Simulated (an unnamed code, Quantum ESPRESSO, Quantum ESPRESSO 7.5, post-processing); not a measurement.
## Ballistic transmission: Na chain with a N atom on top of one atom

How well does the junction conduct in the ballistic limit? It is: Na chain with a N atom on top of one atom.

Calculated with Quantum ESPRESSO 7.5; plane-wave DFT, PBEsol, GBRV ultrasoft pseudopotentials (cross-check by the unnamed code with PAW datasets).

This is a report of a sequence of runs, with most program output left out.

### Step 1. Starting point

The cell holds 14 atoms: 13 Na and 1 N. Its edges and angles: a = 7.500 Å, b = 7.500 Å, c = 42.900 Å, α = 90.0°, β = 90.0°, γ = 90.0°. Regions: left lead, 6 atoms (6 Na); channel, 2 atoms (1 Na and 1 N); right lead, 6 atoms (6 Na). Vacuum lies along a and b. The structure is stacked along c, and the current runs across the ab planes.

### Step 2. Self-consistent run

One periodic cell holds a stretch of lead, the junction and more lead; the atoms stay as built.

Contents of scf.in:

```
&control
  prefix = 'scf'
  outdir = './out'
  pseudo_dir = './pseudo'
  calculation = 'scf'
  tprnfor = .true.
/
&system
  ibrav = 0
  nat = 14
  ntyp = 2
  ecutwfc = 34
  ecutrho = 170
  occupations = 'smearing'
  smearing = 'mv'
  degauss = 0.01
/
&electrons
  conv_thr = 1e-07
  mixing_beta = 0.25
  electron_maxstep = 120
  mixing_mode = 'local-TF'
/
ATOMIC_SPECIES
  Na  22.9898  na_pbesol_v1.5.uspp.F.UPF
  N   14.0070  n_pbesol_v1.2.uspp.F.UPF
CELL_PARAMETERS angstrom
  7.50000000000000 0.00000000000000 0.00000000000000
  0.00000000000000 7.50000000000000 0.00000000000000
  0.00000000000000 0.00000000000000 42.89999999999999
ATOMIC_POSITIONS crystal
  Na  0.500000000000 0.500000000000 0.000000000000
  Na  0.500000000000 0.500000000000 0.076923076923
  Na  0.500000000000 0.500000000000 0.153846153846
  Na  0.500000000000 0.500000000000 0.230769230769
  Na  0.500000000000 0.500000000000 0.307692307692
  Na  0.500000000000 0.500000000000 0.384615384615
  Na  0.500000000000 0.500000000000 0.461538461538
  N   0.769346667000 0.500000000000 0.461538461538
  Na  0.500000000000 0.500000000000 0.538461538462
  Na  0.500000000000 0.500000000000 0.615384615385
  Na  0.500000000000 0.500000000000 0.692307692308
  Na  0.500000000000 0.500000000000 0.769230769231
  Na  0.500000000000 0.500000000000 0.846153846154
  Na  0.500000000000 0.500000000000 0.923076923077
K_POINTS automatic
  1 1 3 0 0 0
```

The run is started by

```
> OMP_NUM_THREADS=1 mpirun -n 4 pw.x -nk 1 -in scf.in > scf.out
```

Numbers from this step:

| Property | Result |
| --- | --- |
| free energy | -17092.7240 eV |
| Fermi energy | -2.288 eV |

The run needed 24 iterations to bring the estimated error under 1e-07 Ry; the largest force on any atom, held or free, is 1.54 eV/Å.

### Step 3. Transmission with pwcond.x

prefixt takes both regions from one run: the lead from 0 to bdl, the scattering region from bdl to bds (units of alat). ikind = 1 puts the same lead on both sides. The program's T_tot counts both spins in a run without spin; the tables below give T per spin.

Contents of cond.in:

```
&inputcond
  outdir = './out'
  prefixt = 'scf'
  tran_file = 'cond.dat'
  bdl = 0.8800000000
  bds = 5.7200000000
  ikind = 1
  ewind = 4.0
  epsproj = 1e-05
  nz1 = 7
  energy0 = 2.0
  denergy = -0.1
/
1
  0.00000000 0.00000000 1.00000000
41
```

The run is started by

```
> OMP_NUM_THREADS=1 mpirun -n 4 pwcond.x -in cond.in > cond.out
```

The run finished, but its numbers are not taken as the system's. The fault: a transmission that the second code doesn't bear out within a factor of two.

### Step 4. Transmission with pwcond.x

cond.w.in is the input of step 3 with these lines changed:

```diff
@@ -3,3 +3,3 @@
   prefixt = 'scf'
-  tran_file = 'cond.dat'
+  tran_file = 'cond.w.dat'
   bdl = 0.8800000000
@@ -8,3 +8,3 @@
   ewind = 4.0
-  epsproj = 1e-05
+  epsproj = 0.01
   nz1 = 7
```

The run is started by

```
> OMP_NUM_THREADS=1 mpirun -n 4 pwcond.x -in cond.w.in > cond.w.out
```

The run finished, but its numbers are not taken as the system's. The fault: channel counts that the second code doesn't bear out, a failure of the reduced basis or of the integration along z.

### Step 5. The same in the unnamed code

As a check, the same structure is run in the unnamed code.

Level of this step: plane-wave DFT, PBEsol, unnamed-code PAW (unnamed code).

Contents of input.yaml:

```yaml
crystal:
  lattice:
    - [7.5, 0.0, 0.0]
    - [0.0, 7.5, 0.0]
    - [0.0, 0.0, 42.9]
  atoms:
    - { symbol: Na, position: [0.5, 0.5, 0.0] }
    - { symbol: Na, position: [0.5, 0.5, 0.0769230769] }
    - { symbol: Na, position: [0.5, 0.5, 0.1538461538] }
    - { symbol: Na, position: [0.5, 0.5, 0.2307692308] }
    - { symbol: Na, position: [0.5, 0.5, 0.3076923077] }
    - { symbol: Na, position: [0.5, 0.5, 0.3846153846] }
    - { symbol: Na, position: [0.5, 0.5, 0.4615384615] }
    - { symbol: "N", position: [0.769346667, 0.5, 0.4615384615] }
    - { symbol: Na, position: [0.5, 0.5, 0.5384615385] }
    - { symbol: Na, position: [0.5, 0.5, 0.6153846154] }
    - { symbol: Na, position: [0.5, 0.5, 0.6923076923] }
    - { symbol: Na, position: [0.5, 0.5, 0.7692307692] }
    - { symbol: Na, position: [0.5, 0.5, 0.8461538462] }
    - { symbol: Na, position: [0.5, 0.5, 0.9230769231] }
kpoints:
  mp_grid: { grid: [1, 1, 4] }
hamiltonian:
  xc: pbesol
scf:
  occupations: { method: fermi_dirac, width: 0.1 }
  convergence: { dr2_threshold: 1.0e-08 }
output:
  transmission:
    leads: [[0, 1]]
    e_range: [-2.0, 2.0]
    de: 0.05
    kmesh: [1, 1]
    reduced_basis: true
  write_potential: true
  write_density: true
  volumetric_format: npy
  elf: true
```

The run is started by

```
> dft run input.yaml --threads 4 --pin off --max-ram 8192MiB --backend cpu --events-out ev --progress --plain --runs-dir out
```

It took 28 s on 4 threads; peak memory 2.4 GiB.

Read from the output:

| Item | Value |
| --- | --- |
| free energy | -19552.4478 eV |
| energy at zero smearing | -19552.2111 eV |
| smearing term TS | 0.4734 eV |
| Fermi energy | -2.246 eV |
| symmetry operations | 4 |
| transmission at the Fermi level, one spin | 0.2694 |
| lead channels at the Fermi level, one spin | 1 |
| step of the lead's Hamiltonian over a period | 8.3 meV |

Per spin. The transmission by energy, zero at the Fermi level:

| energy (eV) | transmission |
| --- | --- |
| -2.00 | 0 |
| -1.90 | 0 |
| -1.80 | 0 |
| -1.70 | 0 |
| -1.55 | 0 |
| -1.45 | 0 |
| -1.35 | 0 |
| -1.25 | 0 |
| -1.15 | 0 |
| -1.05 | 0 |
| -0.90 | 0 |
| -0.80 | 6.0e-4 |
| -0.70 | 0.00215 |
| -0.60 | 0.00572 |
| -0.50 | 0.0174 |
| -0.40 | 0.0723 |
| -0.25 | 0.262 |
| -0.15 | 0.278 |
| -0.05 | 0.271 |
| 0.00 | 0.269 |
| 0.05 | 0.270 |
| 0.15 | 0.280 |
| 0.25 | 0.301 |
| 0.40 | 0.358 |
| 0.50 | 0.413 |
| 0.60 | 0.480 |
| 0.70 | 0.555 |
| 0.80 | 0.634 |
| 0.90 | 0.712 |
| 1.05 | 0.820 |
| 1.15 | 0.881 |
| 1.25 | 0.931 |
| 1.35 | 0.968 |
| 1.45 | 0.991 |
| 1.55 | 1.000 |
| 1.70 | 0.983 |
| 1.80 | 0.944 |
| 1.90 | 0.871 |
| 2.00 | 0.735 |

Per spin. Table of open channels by energy, zero at the Fermi level:

| energy (eV) | open channels |
| --- | --- |
| -1.000 | 0 |
| -0.800 | 1 |
| -0.600 | 1 |
| -0.400 | 1 |
| -0.200 | 1 |
| 0.000 | 1 |
| 0.200 | 1 |
| 0.400 | 1 |
| 0.600 | 1 |
| 0.800 | 1 |
| 1.000 | 1 |
| 1.200 | 1 |
| 1.400 | 1 |
| 1.600 | 1 |
| 1.800 | 1 |
| 2.000 | 1 |

Electrostatic potential energy in the ca plane at fractional y = 0.500, with atoms of Na and N within 0.2 Å of it. With pseudopotentials it is smooth inside the atoms' cores, unlike the true potential.

Ten even steps from '0' (-54 eV) to '9' (3 eV), each cell a mean:
```
99999999999999999999999999999999999999999999
99999999999999999999999999999999999999999999
99999999999999999999987899999999999999999999
99999999999999999999820389999999999999999999
99999999999999999999700179999999999999999999
99999999999999999999842589999999999999999999
99988899999988899999987899999988899999988899
98877889998877889999987899999877789999887788
98632588998732488998742589998741478998742378
88400278988500178998600168998600068998610058
88500378988610278988610278988610178998720168
98765789998865788998865788998865688998865688
99888899999888889999888889999888889999888889
99999999999999999999999999999999999999999999
99999999999999999999999999999999999999999999
99999999999999999999999999999999999999999999
99999999999999999999999999999999999999999999
99999999999999999999999999999999999999999999
99999999999999999999999999999999999999999999
99999999999999999999999999999999999999999999
```
Columns run along c (16.0 Å, from fractional 0.28 to 0.65 of the cell; values clipped at the 3rd and 97th percentile), rows up along a (7.5 Å). Atoms in or near the plane, at fractional coordinates: Na at (0.31, 0.50), Na at (0.38, 0.50), Na at (0.46, 0.50), N at (0.46, 0.77), Na at (0.54, 0.50), Na at (0.62, 0.50).

ELF in the ca plane at fractional y = 0.500, with atoms of Na and N within 0.2 Å of it. It is the smooth field of the valence electrons, not physical close to the nuclei.

Ten even steps from '0' (0.00) to '9' (0.97), each cell a mean:
```
55566777665310000012345431000000235667776655
66677777765310000024677753100000235677777666
77778888876421000135788875210001246788888777
88888899987532111246876886311112368899988888
98776789998532112247852686422112368999876788
97422369997310112346887886432100137998532247
83000016983000002455666665542000004895100014
50023103850023101442111113430023201672013201
20355511630355510320255410320255520450255530
11542520520542530210442530110452540340352440
20454621530454530210454530110454530440354540
30245302740145300320145410220145411661045410
61000005972001001530011000451001003883000002
85200148996200015751000002574100027997310126
98654689999743456641000002566533579999854578
88888899999987765310000000145677899999988888
78888899999887541000000000002467899999988888
66777888888764200000000000000135778888887776
55666777776632000000000000000002467777776665
55566677765420000000111110000001245677766655
```
Columns run along c (16.0 Å, from fractional 0.28 to 0.65 of the cell), rows up along a (7.5 Å). Atoms in or near the plane, at fractional coordinates: Na at (0.31, 0.50), Na at (0.38, 0.50), Na at (0.46, 0.50), N at (0.46, 0.77), Na at (0.54, 0.50), Na at (0.62, 0.50).

### Step 6. All levels side by side

All levels:

| step | T at the Fermi level (per spin) | conductance (G0) | r.m.s. T(E) from the first | CPU time of the step (s) | peak memory (GiB) |
| --- | --- | --- | --- | --- | --- |
| unnamed code | 0.2694 | - | 0 | 102 | 2.4 |
| pwcond | 0 | 0 | 0.06332 | - | - |
| pwcond, changed setting | 0.1691 | 0.1691 | 0.1903 | - | - |

Per spin. The transmission by energy, zero at the Fermi level:

| energy (eV) | unnamed code | pwcond | pwcond, changed setting |
| --- | --- | --- | --- |
| -2.00 | 0 | 0 | 0 |
| -1.90 | 0 | 0 | 0 |
| -1.70 | 0 | 0 | 0 |
| -1.60 | 0 | 0 | 0 |
| -1.40 | 0 | 0 | 0 |
| -1.30 | 0 | 0 | 0 |
| -1.20 | 0 | 0 | 0 |
| -1.00 | 0 | 0 | 0 |
| -0.90 | 0 | 0 | 0 |
| -0.80 | 6.0e-4 | 2.8e-4 | 0 |
| -0.60 | 0.00572 | 0.00171 | 0 |
| -0.50 | 0.0174 | 0.00285 | 0 |
| -0.30 | 0.215 | 0.0350 | 0 |
| -0.20 | 0.278 | 0.130 | 0 |
| -0.10 | 0.274 | 0.214 | 0.201 |
| 0.00 | 0.269 | 0 | 0.169 |
| 0.10 | 0.274 | 0.218 | 0.233 |
| 0.20 | 0.289 | 0.242 | 0.899 |
| 0.30 | 0.317 | 0.269 | 0.0811 |
| 0.50 | 0.413 | 0.363 | 0.211 |
| 0.60 | 0.480 | 0.429 | 0.272 |
| 0.80 | 0.634 | 0.581 | 0.340 |
| 0.90 | 0.712 | 0.662 | 0.407 |
| 1.00 | 0.786 | 0.741 | 0.480 |
| 1.20 | 0.907 | 0.878 | 0.645 |
| 1.30 | 0.951 | 0.930 | 0.727 |
| 1.40 | 0.981 | 0.968 | 0.802 |
| 1.60 | 0.999 | 1.000 | 0.918 |
| 1.70 | 0.983 | 0.990 | 0.957 |
| 1.90 | 0.871 | 0.890 | 0.997 |
| 2.00 | 0.735 | 0.762 | 1.000 |

### Step 7. What came out

- conductance by pwcond, in doubt: 0 G₀
- conductance by the unnamed code: 0.269 G₀

What this shows: pwcond (PBEsol, GBRV ultrasoft) gives 0 G₀ and the unnamed code (PAW) 0.269 G₀ a cell at the Fermi level; the pwcond value is in doubt, since its lead, cut out of the junction cell, has no channel at the Fermi level while the second code's lead has. No independent third code was run. The geometry is as built, not relaxed, and the leads are short.

[Logs are printed without paths, hosts, clocks, repeated set-up lines and the standing remarks that a program may print on its own settings, such as how far it seeks lower states.]

[Hosts, paths, dates, database ids (printed as entryN), source tags and the programs' standing remarks are cut or masked in the printed files.]

[Maps of the electrostatic potential energy from the unnamed code leave out the sawtooth potential of an applied field or a dipole correction, so their vacuum need not be flat; planar profiles and work functions include it.]
